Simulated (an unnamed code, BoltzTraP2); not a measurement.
## Carriers in CsCuBr2 (invented, alpha-NaFeO2 type)

How do electrons and holes move in CsCuBr2 (invented, alpha-NaFeO2 type)? Find the band edges, their curvature and the transport coefficients against doping.

Program: the unnamed code. Level of theory: DFT PBE, scalar-relativistic, plane waves, PAW. Results are calculated unless marked as measured.

### Step 1. Starting point

Symmetry: R-3m, No. 166, trigonal system. The conventional cell has a = 4.497 Å, b = 4.497 Å, c = 22.032 Å, α = 90.00°, β = 90.00°, γ = 120.00°. Nearest to Cs lie 6 Br at 3.18 Å. Nearest to Cu lie 6 Br at 3.18 Å. Br has 3 Cs at 3.18 Å and 3 Cu at 3.18 Å nearest. Farther neighbours and most contacts between anions are not listed.

### Step 2. A first look on a coarse mesh

A coarse mesh with broad smearing shows cheaply whether there is a gap and how far the cell is from rest. The later settings follow from it.

The input, input.yaml:

```yaml
crystal:
  lattice:
    - [2.2486, 1.29823, 7.343895]
    - [-2.2486, 1.29823, 7.343895]
    - [0.0, -2.596459, 7.343895]
  atoms:
    - { symbol: Cs, position: [1.0, 0.0, 0.0] }
    - { symbol: Cu, position: [0.5, 0.5, 0.5] }
    - { symbol: Br, position: [0.25, 0.25, 0.25] }
    - { symbol: Br, position: [0.75, 0.75, 0.75] }
kpoints:
  mp_grid: { grid: [6, 6, 6] }
hamiltonian:
  xc: pbe
scf:
  occupations: { method: gaussian, width: 0.1 }
output:
  forces: true
  stress: true
  eigenvalues: true
```

The run is started by

```sh
$ dft run input.yaml --threads 2 --pin off --max-ram 5120MiB --backend cpu --events-out ev --progress --plain --runs-dir out
```

Numbers of over 12 decimals in the logs are rounded to 6 here.

The log of the run:

```text
basis.fft_grid_basis auto: the FFT boxes are laid along the combinations [[1, 0, -1], [0, 1, -1], [0, 0, 1]] of the cell's own vectors, 4.497, 4.497 and 7.789 Å long. The dense box has 32×32×54 points. Along the cell's own vectors, as sized, it would have 54×54×54, 2.85 times as many. Of the 12 symmetry operations that the crystal satisfies within crystal.symmetry.tolerance (time reversal apart; of a slab, those that [...]
Engine: dft, aarch64-unknown-linux-gnu
Pseudopotentials: kind: paw
Pseudopotential: Cs, paw, valence charge 9, recommended cutoff 420 eV (normal), Cs.paw
Pseudopotential: Cu, paw, valence charge 19, recommended cutoff 420 eV (normal), Cu.paw
Pseudopotential: Br, paw, valence charge 7, recommended cutoff 420 eV (normal), Br.paw
Functional definition: PBE
  parameter kappa = 0.804
  parameter beta = 0.066725
  exchange = pbe_x(kappa = kappa, mu = beta*pi^2/3)
  correlation = pbe_c(beta = beta)
Crystal: 4 atoms, lattice volume = 128.630 Å³
Basis set: ecut = 420 eV, 2503 PW (Γ), FFT grids on a1−a3, a2−a3, a3, exchange–correlation on 64×64×108 points (8 copies of the dense FFT grid, shifted against one another)
Bands: 26, of which v1, the nominal top of the filled ones, is band 21 counted from 1 (20 counted from 0)
Symmetry: 12 space group operations
Space group: R-3m (ITA 166), of the structure as read, at distance tolerance 5.0e-5 Å
k-points: 32 of 216
Non-local potential: Cs, projectors of the file, l = 0: 3, l = 1: 2, l = 2: 2, l = 3: 2
Non-local potential: Cu, projectors of the file, l = 0: 3, l = 1: 2, l = 2: 3, l = 3: 1
Non-local potential: Br, projectors of the file, l = 0: 2, l = 1: 2, l = 2: 2
PAW form: soft (Blöchl's): semilocal exchange-correlation on the pseudo side does not see the compensation charge
PAW one-centre angular grid: Cs, 194 points (default); XC on 64 Gauss nodes
PAW one-centre angular grid: Cu, 590 points (default); XC on 64 Gauss nodes
PAW one-centre angular grid: Br, 110 points (default); XC on 64 Gauss nodes
Initial density: superposition of atomic densities (neutral atoms: chi_scale 0, normalization atom), corrected by the library's trained network
Initial wavefunctions: pseudopotential atomic-orbital guess
Functional: x = pbe(κ = 0.804, μ = 0.219515), c = pbe(β = 0.066725)
SCF iter   1: F=—  HF=-17864.206425 eV  |F-HF|=—  |Δ(HF+E_count)|=         —  Δρ=2.69e-3  dr2=1.37e-2  ethr=1.77e-3  ⟨swp⟩=7.2  Hψ=4178  notcnv=0
preconditioner: auto → Resta (q_TF=auto, 2.264 Å⁻¹)  ε∞=5.4  [insulator: Δε(μ)=1.233 eV  Ē_g=8.852 eV  σ=0.100 eV  W_gap=1.00  n_scr=28 (ndim 8)  ℏωp=18.5 eV  f_vac=0.049  D(μ)=0.00/eV (n_scr^D=0)  ε∞_Penn≈5.4]
SCF iter   2: F=—  HF=-17864.205160 eV  |F-HF|=—  |Δ(HF+E_count)|=   1.27e-3  Δρ=1.59e-3  dr2=2.11e-3  ethr=3.26e-5  ⟨swp⟩=2.0  Hψ=1545  notcnv=0
SCF iter   3: F=—  HF=-17864.204457 eV  |F-HF|=—  |Δ(HF+E_count)|=   7.03e-4  Δρ=8.94e-4  dr2=1.61e-3  ethr=5.02e-6  ⟨swp⟩=2.0  Hψ=1472  notcnv=0
automatic band count: iteration 3 solves 25 bands in place of 26: the levels show a gap, and the empty bands left out lie too high to hold charge; the band table lists the bands solved (type scf.n_extra_bands for more)
SCF iter   4: F=—  HF=-17864.204221 eV  |F-HF|=—  |Δ(HF+E_count)|=   2.35e-4  Δρ=2.68e-4  dr2=2.51e-4  ethr=3.82e-6  ⟨swp⟩=2.0  Hψ=960  notcnv=0
SCF iter   5: F=—  HF=-17864.204240 eV  |F-HF|=—  |Δ(HF+E_count)|=   1.85e-5  Δρ=7.98e-5  dr2=1.00e-5  ethr=5.98e-7  ⟨swp⟩=2.0  Hψ=1245  notcnv=0
SCF iter   6: F=—  HF=-17864.204263 eV  |F-HF|=—  |Δ(HF+E_count)|=   2.32e-5  Δρ=2.58e-5  dr2=9.03e-7  ethr=2.38e-8  ⟨swp⟩=2.2  Hψ=1207  notcnv=0
SCF iter   7: F=—  HF=-17864.204264 eV  |F-HF|=—  |Δ(HF+E_count)|=   1.38e-6  Δρ=8.08e-6  dr2=1.24e-7  ethr=2.15e-9  ⟨swp⟩=2.2  Hψ=1232  notcnv=0
SCF iter   8: F=-17864.204265 eV  HF=-17864.204265 eV  |F-HF|=6.06e-9  |Δ(HF+E_count)|=   2.15e-7  Δρ=2.59e-6  dr2=1.25e-8  ethr=2.38e-10  ⟨swp⟩=7.1  Hψ=3758  notcnv=0
SCF 1 converged in 8 iterations: F = -17864.204265 eV  dr2 = 1.25e-8
  greatest PAW one-centre occupation: 1.000 electrons in one spin orbital (limit 2), on the Cu atom at site 1 (counted from 0), in its partial waves of l = 1
SCF converged after 8 iterations
Free energy (F): -17864.204265 eV
Harris-Foulkes:  -17864.204265 eV  (|F-HF|=6.06e-9)
Internal energy: -17864.204265 eV  (E = F + TS)
E sigma→0 (E₀):  -17864.204265 eV
Fermi energy:    5.047671 eV
--- Per-component energies (eV) ---
  E_band       = -605.881534
  E_kinetic    = 713.583592
  E_local      = -7085.214711  (includes V_loc(G=0)·N_el)
  E_nonlocal   = 588.999549
  E_hartree    = 3081.965493
  E_xc         = -789.621788
  E_vxc        = -444.645779  (∫ρ·V_xc dr)
  E_paw        = -11248.179609  (= ΣΔE_a)
  E_vpaw       = -542.539932  (= ΣTr[D̂ρ^β])
  E_aug_tail   = 0.000336  (compensation charges beyond the density's cutoff)
  E_ewald      = -3125.737126
  E_smearing   = -0.000000  (= −TS)
  E_closure    = -0.000000  (closes the sum)
  Σ components = -17864.204265   (vs F -17864.204265, Δ=0.00e0)
--- Forces (eV/Å), atoms counted from 1 ---
  atom   1  Cs    -0.00000000     0.00000000    -0.00000000
  atom   2  Cu    -0.00000000     0.00000000     0.00000000
  atom   3  Br    -0.00000000    -0.00000005    -2.07683536
  atom   4  Br     0.00000000     0.00000005     2.07683536
  max |Σ_I F_I| component: 4.44e-16 eV/Å
--- Stress (GPa, compression-positive) ---
        3.362900       0.000000      -0.000000
        0.000000       3.362900      -0.000000
       -0.000000      -0.000000       2.351971
  P = ⅓ Tr σ = 3.0259 GPa (30.259 kbar)
--- Band table (eV; the first three rows and the last of 32) ---
  k-point 0: bands = [... 17 lower, 4.1293, 4.1293, 4.3162, 4.3162, 5.6087, 9.1536, 10.1833, 10.3749]
  k-point 1: bands = [... 17 lower, 4.1601, 4.1670, 4.3433, 4.3910, 6.1067, 9.0889, 9.9387, 10.2995]
  k-point 2: bands = [... 17 lower, 4.1917, 4.2102, 4.3806, 4.4092, 6.5253, 8.8035, 10.0353, 10.5253]
  k-point 31: bands = [... 17 lower, 4.1325, 4.1325, 4.4183, 4.4183, 6.4134, 8.3610, 9.9687, 10.2099]
```

It took 4.2 s on 2 threads of Arm Neoverse V1, shared host; peak memory 0.44 GiB.

Numbers from this step:

- free energy: -17864.2043 eV
- pressure: 3.026 GPa
- energy per atom: -4466.0511 eV
- volume per atom: 32.16 Å³
- VBM k: 0, 0, -0.5
- CBM k: 0, 0, 0
- gap on the ground-state mesh: 1.136 eV
- direct gap on the ground-state mesh: 1.292 eV

Force by atom:

| atom | x (eV/Å) | y (eV/Å) | z (eV/Å) | size |
| --- | --- | --- | --- | --- |
| Cs1 | 0.00 | 0.00 | 0.00 | 0.00 |
| Cu2 | 0.00 | 0.00 | 0.00 | 0.00 |
| Br3 | 0.00 | 0.00 | -2.08 | 2.08 |
| Br4 | 0.00 | 0.00 | 2.08 | 2.08 |

The cell starts compressed (3.0 GPa), and the mesh shows a gap of 1.14 eV.

### Step 3. Rough relaxation

The start is far from rest, so a rough relaxation on the coarse mesh comes first.

Edit input.yaml of step 2 so:

```diff
@@ -20 +20,6 @@
   eigenvalues: true
+relax:
+  adjacent_minimum: "off"
+  f_tol: 0.05
+  max_steps: 80
+  cell: { stress_tol: 0.5 }
```

The log of the run:

```text
[...]
Crystal: 4 atoms, lattice volume = 128.630 Å³
Basis set: ecut = 420 eV, 2503 PW (Γ), FFT grids on a1−a3, a2−a3, a3, exchange–correlation on 64×64×108 points (8 copies of the dense FFT grid, shifted against one another)
Bands: 26, of which v1, the nominal top of the filled ones, is band 21 counted from 1 (20 counted from 0)
Symmetry: 12 space group operations
[...]
k-points: 32 of 216
[...]
SCF iter   1: F=—  HF=-17864.206425 eV  |F-HF|=—  |Δ(HF+E_count)|=         —  Δρ=2.69e-3  dr2=1.37e-2  ethr=1.77e-3  ⟨swp⟩=7.2  Hψ=4178  notcnv=0
[...]
SCF iter   8: F=-17864.204265 eV  HF=-17864.204265 eV  |F-HF|=6.04e-9  |Δ(HF+E_count)|=   2.15e-7  Δρ=2.59e-6  dr2=1.25e-8  ethr=2.38e-10  ⟨swp⟩=10.1  Hψ=4065  notcnv=0
SCF 1 converged in 8 iterations: F = -17864.204265 eV  dr2 = 1.25e-8
[...]
relax step   1: F+E_penalty+E_count = -17864.20426461 eV  Δ(F+E_penalty+E_count) = +0.000e0 eV  max|allowed force component| = 2.077e0 eV/Å  Δτ_max = 0.0000 Å  P = +3.026 GPa  Ω = 128.630 Å³  (8 SCF iters, dr2 threshold 1.00e-7 eV, accepted)
Crystal: 4 atoms, lattice volume = 132.146 Å³
Basis set: ecut = 420 eV, 2551 PW (Γ), FFT grids on a1−a3, a2−a3, a3, exchange–correlation on 64×64×108 points (8 copies of the dense FFT grid, shifted against one another)
[...]
iter 1 solved again at ethr=6.42e-5 eV; its pass at ethr=3.10e-3 eV (dr2=2.70e-2 eV) is discarded
[...]
SCF iter   7: F=-17864.902357 eV  HF=-17864.902357 eV  |F-HF|=3.64e-8  |Δ(HF+E_count)|=   7.63e-7  Δρ=8.25e-6  dr2=8.21e-8  ethr=9.52e-10  ⟨swp⟩=8.8  Hψ=3873  notcnv=0
SCF 2 converged in 7 iterations: F = -17864.902357 eV  dr2 = 8.21e-8
relax step   2: F+E_penalty+E_count = -17864.90235663 eV  Δ(F+E_penalty+E_count) = -6.981e-1 eV  max|allowed force component| = 1.323e0 eV/Å  Δτ_max = 0.1950 Å  P = +0.441 GPa  Ω = 132.146 Å³  energy of the carried Pulay correction = -4.599e-4 eV  (7 SCF iters, dr2 threshold 4.00e-7 eV, accepted)
Crystal: 4 atoms, lattice volume = 130.354 Å³
[...]
SCF iter   7: F=-17865.311718 eV  HF=-17865.311718 eV  |F-HF|=3.87e-8  |Δ(HF+E_count)|=   1.54e-6  Δρ=1.00e-5  dr2=1.38e-7  ethr=9.52e-10  ⟨swp⟩=9.4  Hψ=4306  notcnv=0
SCF 3 converged in 7 iterations: F = -17865.311718 eV  dr2 = 1.38e-7
[...]
relax step   3: F+E_penalty+E_count = -17865.31171805 eV  Δ(F+E_penalty+E_count) = -4.094e-1 eV  max|allowed force component| = 7.087e-1 eV/Å  Δτ_max = 0.1949 Å  P = -0.475 GPa  Ω = 130.354 Å³  energy of the carried Pulay correction = -2.271e-4 eV  (7 SCF iters, dr2 threshold 4.00e-7 eV, accepted)
[...]
relax step   4: F+E_penalty+E_count = -17865.47861639 eV  Δ(F+E_penalty+E_count) = -1.669e-1 eV  max|allowed force component| = 8.210e-2 eV/Å  Δτ_max = 0.1969 Å  P = -0.026 GPa  Ω = 124.912 Å³  energy of the carried Pulay correction = +5.002e-4 eV  (7 SCF iters, dr2 threshold 4.00e-7 eV, accepted)
[...]
relax step   5: F+E_penalty+E_count = -17865.48655283 eV  Δ(F+E_penalty+E_count) = -7.936e-3 eV  max|allowed force component| = 3.239e-2 eV/Å  Δτ_max = 0.0118 Å  P = -0.102 GPa  Ω = 124.999 Å³  energy of the carried Pulay correction = +4.882e-4 eV  (5 SCF iters, dr2 threshold 4.00e-7 eV, accepted)
[...]
relax step   6: F+E_penalty+E_count = -17865.49368636 eV  Δ(F+E_penalty+E_count) = -7.134e-3 eV  max|allowed force component| = 1.560e-2 eV/Å  Δτ_max = 0.0080 Å  P = -0.054 GPa  Ω = 123.981 Å³  energy of the carried Pulay correction = +6.277e-4 eV  (8 SCF iters, accepted)
Basis set: ecut = 420 eV, 2419 PW (Γ), FFT grids on a1−a3, a2−a3, a3, exchange–correlation on 60×60×120 points (8 copies of the dense FFT grid, shifted against one another)
[...]
SCF iter   6: F=-17865.492874 eV  HF=-17865.492874 eV  |F-HF|=1.52e-7  |Δ(HF+E_count)|=   1.23e-6  Δρ=1.90e-6  dr2=2.56e-9  ethr=9.52e-12  ⟨swp⟩=4.5  Hψ=3853  notcnv=0
SCF 7 converged in 6 iterations: F = -17865.492874 eV  dr2 = 2.56e-9
relax step   7: F+E_penalty+E_count = -17865.49287408 eV  Δ(F+E_penalty+E_count) = +8.123e-4 eV  max|allowed force component| = 1.561e-2 eV/Å  Δτ_max = 0.0000 Å  P = -0.053 GPa  Ω = 123.981 Å³  stress off target by 1.30e-1 GPa  SCF on the basis re-selected at this cell (its energy is not comparable with the rows above)  (6 SCF iters)
basis re-selected at this cell: Δ(F+E_penalty+E_count) = +8.123e-4 eV, ΔP = +0.001 GPa vs the last step (what re-selecting the basis moved, of the pressure what is left beyond the Pulay correction that the steps carried, after the strain that the cell walked since its last selection, with what the two solves' SCF thresholds leave and, on support functions, any second-order correction that the steps lacked; it is no measure of the basis error at this ecutwfc). The dense FFT grid was sized anew with the basis: this SCF ran on 30×30×60 points, the steps before it on 32×32×54, so part of this shift can come from that change (see relax.cell in the input reference). [rest of the remark cut]
SCF converged after 6 iterations
Free energy (F): -17865.492874 eV
[...]
Internal energy: -17865.492874 eV  (E = F + TS)
E sigma→0 (E₀):  -17865.492874 eV
Fermi energy:    6.408700 eV
[...]
--- Forces (eV/Å), atoms counted from 1 ---
  atom   1  Cs    -0.00000000     0.00000000     0.00000000
  atom   2  Cu    -0.00000000     0.00000000     0.00000000
  atom   3  Br     0.00000000     0.00000000     0.01561267
  atom   4  Br     0.00000000    -0.00000000    -0.01561267
  max |Σ_I F_I| component: 3.47e-18 eV/Å
--- Stress (GPa, compression-positive) ---
       -0.014745       0.000000       0.000000
        0.000000      -0.014745      -0.000000
        0.000000      -0.000000      -0.130278
  P = ⅓ Tr σ = -0.0533 GPa (-0.533 kbar)
--- Band table (eV; the first three rows and the last of 32) ---
  k-point 0: bands = [... 17 lower, 5.1118, 5.1949, 5.8167, 5.8167, 6.9430, 8.8153, 9.5768, 10.5096, ... 1 higher]
  k-point 1: bands = [... 17 lower, 5.1821, 5.2545, 5.6837, 5.7885, 7.7728, 9.1017, 9.6103, 10.7077, ... 1 higher]
  k-point 2: bands = [... 17 lower, 5.2252, 5.2268, 5.5823, 5.7936, 8.5611, 8.7344, 10.0731, 11.0430, ... 1 higher]
  k-point 31: bands = [... 17 lower, 5.1142, 5.1948, 5.8637, 5.8637, 7.9698, 8.3103, 9.1548, 10.6074, ... 1 higher]
--- Relaxed structure (6 steps of the walk, 6 accepted, 1 SCFs on fresh bases) ---
  F+E_penalty+E_count = -17865.49287408 eV   max|allowed force component| = 1.561e-2 eV/Å   (the final SCF, on the basis selected at the relaxed cell)
  cell:  # Å, volume = 123.9811 Å³
    - [2.155770, 1.244635, 7.701227]
    - [-2.155770, 1.244635, 7.701227]
    - [0, -2.489269, 7.701227]
  atoms:
    - { symbol: Cs, position: [1.0, -5.551115123125783e-17, 0.0] }
    - { symbol: Cu, position: [0.500000, 0.500000, 0.500000] }
    - { symbol: Br, position: [0.224264, 0.224264, 0.224264] }
    - { symbol: Br, position: [0.775736, 0.775736, 0.775736] }
```

It took 32 s on 2 threads; peak memory 0.45 GiB.

The steps of the relaxation:

| step | energy less that of the first step (eV) | largest force component (eV/Å) | pressure (GPa) | volume (Å³) |
| --- | --- | --- | --- | --- |
| 1 | 0.0000 | 2.0768 | 3.03 | 128.63 |
| 2 | -0.6981 | 1.3227 | 0.44 | 132.15 |
| 3 | -1.1075 | 0.7087 | -0.48 | 130.35 |
| 4 | -1.2744 | 0.0821 | -0.03 | 124.91 |
| 5 | -1.2823 | 0.0324 | -0.10 | 125.00 |
| 6 | -1.2894 | 0.0156 | -0.05 | 123.98 |
| 7* | -1.2886 | 0.0156 | -0.05 | 123.98 |

Relaxation steps marked * repeat the geometry before them on a plane-wave basis chosen anew for their cell, so energy and pressure can jump there.

The run keeps the 12 symmetry operations that it works with, so distortions that break them were not tested.

| conventional cell, symmetrised | before | after | change |
| --- | --- | --- | --- |
| a (Å) | 4.497 | 4.312 | -4.1 % |
| b (Å) | 4.497 | 4.312 | -4.1 % |
| c (Å) | 22.032 | 23.104 | +4.9 % |
| volume (Å³/atom) | 32.16 | 31.00 | -3.6 % |

The atoms that moved most (Å, as changes of fractional coordinates times the final cell):

| atom | dx | dy | dz | length |
| --- | --- | --- | --- | --- |
| Br4 | 0.000 | 0.000 | 0.595 | 0.595 |
| Br3 | 0.000 | 0.000 | -0.595 | 0.595 |

The relaxed structure:

```xyz
4
Lattice="2.1558 1.2446 7.7012 -2.1558 1.2446 7.7012 0.0000 -2.4893 7.7012" Properties=species:S:1:pos:R:3 pbc="T T T"
Cs    2.1558    1.2446    7.7012
Cu    0.0000    0.0000   11.5518
Br    0.0000    0.0000    5.1813
Br    0.0000    0.0000   17.9224
```

Numbers from this step:

```
free energy                         : -17865.4929 eV
pressure                            : -0.05326 GPa
energy per atom                     : -4466.3732 eV
volume per atom                     : 31.00 Å³
VBM k                               : -0.5, -0.5, -0.5
gap on the ground-state mesh        : 1.079 eV
direct gap on the ground-state mesh : 1.126 eV
```

The relaxation ends with a largest force component of 0.016 eV/Å and a pressure of -0.05 GPa.

(Continued in part 2 of 4.)

[Launcher and loader lines and one remark on files are left out of these logs.]

[Logs are printed without paths, hosts, clocks, repeated set-up lines and the standing remarks that a program may print on its own settings, such as how far it seeks lower states.]

[Hosts, paths, dates, database ids (printed as entryN), source tags and the programs' standing remarks are cut or masked in the printed files.]
